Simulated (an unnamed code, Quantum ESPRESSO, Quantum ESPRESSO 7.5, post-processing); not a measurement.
**Ga chain with one Cu atom in line: ballistic transmission**

Aim: the zero-bias transmission with pwcond for this junction: Ga chain with one Cu atom in line.

Calculated with Quantum ESPRESSO 7.5; plane-wave DFT, LDA, GBRV ultrasoft pseudopotentials (cross-check by the unnamed code with PAW datasets).

Report form: the programs' logs are mostly left out.

## Step 1: The starting structure

The cell holds 11 atoms: 10 Ga and 1 Cu. Cell: a = 7.500 Å, b = 7.500 Å, c = 27.784 Å, α = 90.0°, β = 90.0°, γ = 90.0°. Regions: left lead, 5 atoms (5 Ga); channel, 1 atom (1 Cu); right lead, 5 atoms (5 Ga). Vacuum lies along a and b. The structure is stacked along c, and the current runs across the ab planes.

## Step 2: Ground state

One periodic cell holds a stretch of lead, the junction and more lead; the atoms stay as built.

File scf.in:

```
&control
  prefix = 'scf'
  outdir = './out'
  pseudo_dir = './pseudo'
  calculation = 'scf'
  tprnfor = .true.
/
&system
  ibrav = 0
  nat = 11
  ntyp = 2
  ecutwfc = 34
  ecutrho = 170
  occupations = 'smearing'
  smearing = 'mv'
  degauss = 0.01
/
&electrons
  conv_thr = 1e-07
  mixing_beta = 0.25
  electron_maxstep = 120
  mixing_mode = 'local-TF'
/
ATOMIC_SPECIES
  Ga  69.7230  ga_lda_v1.4.uspp.F.UPF
  Cu  63.5460  cu_lda_v1.2.uspp.F.UPF
CELL_PARAMETERS angstrom
  7.50000000000000 0.00000000000000 0.00000000000000
  0.00000000000000 7.50000000000000 0.00000000000000
  0.00000000000000 0.00000000000000 27.78380000000000
ATOMIC_POSITIONS crystal
  Ga  0.500000000000 0.500000000000 0.000000000000
  Ga  0.500000000000 0.500000000000 0.091780102074
  Ga  0.500000000000 0.500000000000 0.183560204148
  Ga  0.500000000000 0.500000000000 0.275340306222
  Ga  0.500000000000 0.500000000000 0.367120408295
  Cu  0.500000000000 0.500000000000 0.454109948963
  Ga  0.500000000000 0.500000000000 0.541099489631
  Ga  0.500000000000 0.500000000000 0.632879591705
  Ga  0.500000000000 0.500000000000 0.724659693778
  Ga  0.500000000000 0.500000000000 0.816439795852
  Ga  0.500000000000 0.500000000000 0.908219897926
K_POINTS automatic
  1 1 3 0 0 0
```

Started as:

```bash
OMP_NUM_THREADS=1 mpirun -n 4 pw.x -nk 1 -in scf.in > scf.out
```

Read from the output:

| Item | Value |
| --- | --- |
| free energy | -61930.5529 eV |
| Fermi energy | -1.978 eV |

The run needed 19 iterations to bring the estimated error under 1e-07 Ry; the largest force on any atom, held or free, is 0.29 eV/Å.

## Step 3: Transmission with pwcond.x

prefixt takes both regions from one run: the lead from 0 to bdl, the scattering region from bdl to bds (units of alat). ikind = 1 puts the same lead on both sides. The program's T_tot counts both spins in a run without spin; the tables below give T per spin.

File cond.in:

```
&inputcond
  outdir = './out'
  prefixt = 'scf'
  tran_file = 'cond.dat'
  bdl = 0.6800000000
  bds = 3.7045066667
  ikind = 1
  ewind = 4.0
  epsproj = 1e-05
  nz1 = 7
  energy0 = 2.0
  denergy = -0.1
/
1
  0.00000000 0.00000000 1.00000000
41
```

Started as:

```bash
OMP_NUM_THREADS=1 mpirun -n 4 pwcond.x -in cond.in > cond.out
```

Numbers from this step:

```
lead channels at the Fermi level, one spin : 3
transmission at the Fermi level, one spin  : 2.026
conductance                                : 2.026 G₀
```

Per spin. The open channels by energy, zero at the Fermi level:

```
energy (eV)  open channels
      -2.00              1
      -1.90              1
      -1.70              1
      -1.60              0
      -1.40              0
      -1.30              1
      -1.20              1
      -1.00              1
      -0.90              1
      -0.80              1
      -0.60              1
      -0.50              1
      -0.30              1
      -0.20              1
      -0.10              3
       0.00              3
       0.10              3
       0.20              3
       0.30              3
       0.50              3
       0.60              3
       0.80              3
       0.90              3
       1.00              3
       1.20              3
       1.30              1
       1.40              3
       1.60              3
       1.70              3
       1.90              3
       2.00              3
```

Per spin. The transmission by energy, zero at the Fermi level:

energy (eV), transmission and a bar:
```
    -2.00       0.07 #
    -1.90       0.15 ##
    -1.80       0.17 ###
    -1.70       0.14 ##
    -1.60       0.00 
    -1.50       0.00 
    -1.40       0.00 
    -1.30       0.95 ##############
    -1.20       0.85 ############
    -1.10       0.80 ############
    -1.00       0.78 ###########
    -0.90       0.77 ###########
    -0.80       0.77 ###########
    -0.70       0.77 ###########
    -0.60       0.77 ###########
    -0.50       0.78 ###########
    -0.40       0.78 ###########
    -0.30       0.79 ###########
    -0.20       0.79 ###########
    -0.10       1.77 ##########################
     0.00       2.03 #############################
     0.10       1.87 ###########################
     0.20       1.69 #########################
     0.30       1.61 #######################
     0.40       1.60 #######################
     0.50       1.62 ########################
     0.60       1.65 ########################
     0.70       1.66 ########################
     0.80       1.68 ########################
     0.90       1.70 #########################
     1.00       1.73 #########################
     1.10       1.79 ##########################
     1.20       1.88 ###########################
     1.40       1.82 ##########################
     1.50       1.92 ############################
     1.60       1.98 #############################
     1.70       2.01 #############################
     1.80       2.04 ##############################
     1.90       2.05 ##############################
     2.00       2.07 ##############################
```

At no point does T exceed the number of channels. That doesn't clear the run: at some energies its lead has fewer channels than the second code's.

## Step 4: Transmission with pwcond.x, with nz1 = 1

How much does a setting matter? One run is repeated with a change.

cond.w.in is the input of step 3 with these lines changed:

```diff
@@ -3,3 +3,3 @@
   prefixt = 'scf'
-  tran_file = 'cond.dat'
+  tran_file = 'cond.w.dat'
   bdl = 0.6800000000
@@ -9,3 +9,3 @@
   epsproj = 1e-05
-  nz1 = 7
+  nz1 = 1
   energy0 = 2.0
```

Started as:

```bash
OMP_NUM_THREADS=1 mpirun -n 4 pwcond.x -in cond.w.in > cond.w.out
```

The changed values were drawn from a wide range, not chosen for quality; the comparison shows what they did here together.

Beside the run it was changed from:

```
                                  quantity  this run  unchanged run  difference
 transmission at the Fermi level, one spin     2.055          2.026       0.029
lead channels at the Fermi level, one spin         3              3           0
```

Over all energies T moves by up to 0.82, at -1.8 eV.

The physical values in this table move by up to 1.5 %.

## Step 5: The same in the unnamed code

A second code with its own PAW datasets, on the same atoms.

Level of this step: plane-wave DFT, LDA, unnamed-code PAW (unnamed code).

File input.yaml:

```yaml
crystal:
  lattice:
    - [7.5, 0.0, 0.0]
    - [0.0, 7.5, 0.0]
    - [0.0, 0.0, 27.7838]
  atoms:
    - { symbol: Ga, position: [0.5, 0.5, 0.0] }
    - { symbol: Ga, position: [0.5, 0.5, 0.0917801021] }
    - { symbol: Ga, position: [0.5, 0.5, 0.1835602041] }
    - { symbol: Ga, position: [0.5, 0.5, 0.2753403062] }
    - { symbol: Ga, position: [0.5, 0.5, 0.3671204083] }
    - { symbol: Cu, position: [0.5, 0.5, 0.454109949] }
    - { symbol: Ga, position: [0.5, 0.5, 0.5410994896] }
    - { symbol: Ga, position: [0.5, 0.5, 0.6328795917] }
    - { symbol: Ga, position: [0.5, 0.5, 0.7246596938] }
    - { symbol: Ga, position: [0.5, 0.5, 0.8164397959] }
    - { symbol: Ga, position: [0.5, 0.5, 0.9082198979] }
kpoints:
  mp_grid: { grid: [1, 1, 4] }
hamiltonian:
  xc: lda
scf:
  occupations: { method: fermi_dirac, width: 0.1 }
  convergence: { dr2_threshold: 1.0e-08 }
output:
  transmission:
    leads: [[0, 1]]
    e_range: [-2.0, 2.0]
    de: 0.05
    kmesh: [1, 1]
    reduced_basis: true
  write_potential: true
  write_density: true
  volumetric_format: npy
  elf: true
```

Started as:

```bash
dft run input.yaml --threads 4 --pin off --max-ram 8192MiB --backend cpu --events-out ev --progress --plain --runs-dir out
```

The job ended after 33 s (4 threads; peak memory 2.4 GiB).

This step gave:

* free energy: -43606.2738 eV
* energy at zero smearing: -43605.9434 eV
* smearing term TS: 0.6609 eV
* Fermi energy: -2.112 eV
* symmetry operations: 16
* transmission at the Fermi level, one spin: 1.769
* step of the lead's Hamiltonian over a period: 10.4 meV

Per spin. The transmission by energy, zero at the Fermi level:

```
energy (eV)  transmission
      -2.00        0.0563
      -1.90         0.130
      -1.80         0.150
      -1.70        0.0861
      -1.55             0
      -1.45             0
      -1.40         0.999
      -1.35         0.944
      -1.25         0.842
      -1.15         0.796
      -1.05         0.776
      -0.90         0.765
      -0.80         0.764
      -0.70         0.766
      -0.60         0.769
      -0.50         0.772
      -0.40         0.776
      -0.25         0.807
      -0.15          1.35
      -0.05          1.71
       0.00          1.77
       0.05          1.78
       0.15          1.74
       0.25          1.69
       0.40          1.64
       0.50          1.64
       0.60          1.65
       0.70          1.67
       0.80          1.70
       0.90          1.74
       1.05          1.80
       1.15          1.84
       1.25          1.88
       1.35          1.91
       1.45          1.94
       1.55          1.97
       1.70          2.00
       1.80          2.02
       1.90          2.04
       2.00          2.05
```

Per spin. Open channels against energy, zero at the Fermi level:

```
energy (eV)  open channels
      -2.00              1
      -1.85              1
      -1.70              1
      -1.60              0
      -1.45              0
      -1.30              1
      -1.15              1
      -1.05              1
      -0.90              1
      -0.75              1
      -0.60              1
      -0.50              1
      -0.35              1
      -0.20              3
      -0.05              3
       0.00              3
       0.05              3
       0.20              3
       0.35              3
       0.50              3
       0.60              3
       0.75              3
       0.90              3
       1.05              3
       1.15              3
       1.30              3
       1.45              3
       1.60              3
       1.70              3
       1.85              3
       2.00              3
```

Electrostatic potential energy in the ca plane at fractional y = 0.500, with atoms of Ga and Cu within 0.2 Å of it. With pseudopotentials it is smooth inside the atoms' cores, unlike the true potential.

Ten even steps from '0' (-26 eV) to '9' (2 eV), each cell a mean:
```
99999999999999999999999999999999999999999999
99999999999999999999999999999999999999999999
99999999999999999999999999999999999999999999
99999999999999999999999999999999999999999999
99999999999999999999999999999999999999999999
99999999999999999999999999999999999999999999
99987789998778999877899988899987788998878999
88753358885335887533588853478863247886324788
67510016751001575100158400027620004762000477
47300004740000474000047200006500002650000266
57400005740000474000047200017610003761000376
78630037873003787300378620158741026874102687
89876678987667898766789877789876568988667899
99998899999889999888999999999998889999889999
99999999999999999999999999999999999999999999
99999999999999999999999999999999999999999999
99999999999999999999999999999999999999999999
99999999999999999999999999999999999999999999
99999999999999999999999999999999999999999999
99999999999999999999999999999999999999999999
```
Columns run along c (16.0 Å, from fractional 0.12 to 0.70 of the cell; values clipped at the 3rd and 97th percentile), rows up along a (7.5 Å). Atoms in or near the plane, at fractional coordinates: Ga at (0.18, 0.50), Ga at (0.28, 0.50), Ga at (0.37, 0.50), Cu at (0.45, 0.50), Ga at (0.54, 0.50), Ga at (0.63, 0.50).

ELF in the ca plane at fractional y = 0.500, with atoms of Ga and Cu within 0.2 Å of it. It is the smooth field of the valence electrons, not physical close to the nuclei.

Ten even steps from '0' (0.00) to '9' (0.85), each cell a mean:
```
00000000000000000000000000000000000000000000
00000000000000000000000000000000000000000000
00001000000110000000000000000000000000011000
11112211112221111110000011110000111111222111
22233332223333222222221111111222222223333322
33455543344544433334443222223344333334455433
44554445555445555444554322224554344555445555
55543335654334565333455222224643334664333565
46431134643113564311354234323542124653112465
46421124642112464111254259723531214652021365
46420024642002464200254247523531014653101465
46532235653223565322354223224543234654323465
55544345554334555433464222224653335554434555
44455544445555444444454222223454444445555544
22344433334443322233322222222233332233444333
11122221122222111111111111111111111112222211
00111111111111100000000000000000000011111111
00000000000000000000000000000000000000000000
00000000000000000000000000000000000000000000
00000000000000000000000000000000000000000000
```
Columns run along c (16.0 Å, from fractional 0.12 to 0.70 of the cell), rows up along a (7.5 Å). Atoms in or near the plane, at fractional coordinates: Ga at (0.18, 0.50), Ga at (0.28, 0.50), Ga at (0.37, 0.50), Cu at (0.45, 0.50), Ga at (0.54, 0.50), Ga at (0.63, 0.50).

The unnamed code finds T = 1.77 against pwcond's 2.03.

## Step 6: All levels side by side

All levels:

```
                   step  T at the Fermi level (per spin)  conductance (G0)  r.m.s. T(E) from the first  CPU time of the step (s)  peak memory (GiB)
                unnamed                            1.769                 -                           0                     119.5              2.364
                 pwcond                            2.026             2.026                      0.2402                         -                  -
pwcond, changed setting                            2.055             2.055                      0.3054                         -                  -
```

Per spin. The transmission by energy, zero at the Fermi level:

```
energy (eV)  unnamed  pwcond  pwcond, changed setting
      -2.00  0.0563  0.0735                    0.626
      -1.90   0.130   0.147                    0.706
      -1.80   0.150   0.174                    0.991
      -1.70  0.0861   0.142                  0.00896
      -1.60       0       0                   0.0226
      -1.50       0       0                        0
      -1.40   0.999       0                        0
      -1.20   0.814   0.850                    0.879
      -1.10   0.784   0.802                    0.821
      -1.00   0.771   0.781                    0.793
      -0.90   0.765   0.772                    0.780
      -0.80   0.764   0.770                    0.774
      -0.70   0.766   0.772                    0.772
      -0.60   0.769   0.775                    0.773
      -0.50   0.772   0.779                    0.774
      -0.40   0.776   0.783                    0.777
      -0.30   0.780   0.787                    0.779
      -0.20    1.06   0.790                    0.781
      -0.10    1.58    1.77                     1.77
       0.00    1.77    2.03                     2.06
       0.10    1.77    1.87                     1.92
       0.20    1.72    1.69                     1.73
       0.30    1.67    1.61                     1.64
       0.40    1.64    1.60                     1.62
       0.50    1.64    1.62                     1.64
       0.60    1.65    1.65                     1.66
       0.70    1.67    1.66                     1.67
       0.80    1.70    1.68                     1.69
       0.90    1.74    1.70                     1.70
       1.00    1.78    1.73                     1.74
       1.10    1.82    1.79                     1.79
       1.20    1.86    1.88                     1.88
       1.40    1.93    1.82                     1.81
       1.50    1.96    1.92                     1.91
       1.60    1.98    1.98                     1.97
       1.70    2.00    2.01                     2.01
       1.80    2.02    2.04                     2.03
       1.90    2.04    2.05                     2.04
       2.00    2.05    2.07                     2.05
```

## Step 7: The arithmetic

G = 2.03 × 77.48 µS = 157 µS a cell, a resistance of 6.37 kΩ.

## Step 8: What came out

```json
{
 "conductance from T at the Fermi level, a cell (G₀ = 2e²/h)": "2.03 G₀",
 "lead channels per spin": "3.00",
 "the same conductance by the unnamed code": "1.77 G₀"
}
```

The junction conducts 2.03 G₀ a cell at the Fermi level (LDA, GBRV ultrasoft). At the Fermi level the junction passes 68 % of what the leads offer. At the Fermi level pwcond and the unnamed code differ by 15 %. Over -2 to 2 eV, T lies between 0 and 2.1 per spin. pwcond's lead, cut out of the junction cell, has fewer channels than the unnamed code's near 1.3 eV, so its T is in doubt there. The geometry is as built, not relaxed, and the leads are short.

[Logs are printed without paths, hosts, clocks, repeated set-up lines and the standing remarks that a program may print on its own settings, such as how far it seeks lower states.]

[Hosts, paths, dates, database ids (printed as entryN), source tags and the programs' standing remarks are cut or masked in the printed files.]

[Maps of the electrostatic potential energy from the unnamed code leave out the sawtooth potential of an applied field or a dipole correction, so their vacuum need not be flat; planar profiles and work functions include it.]
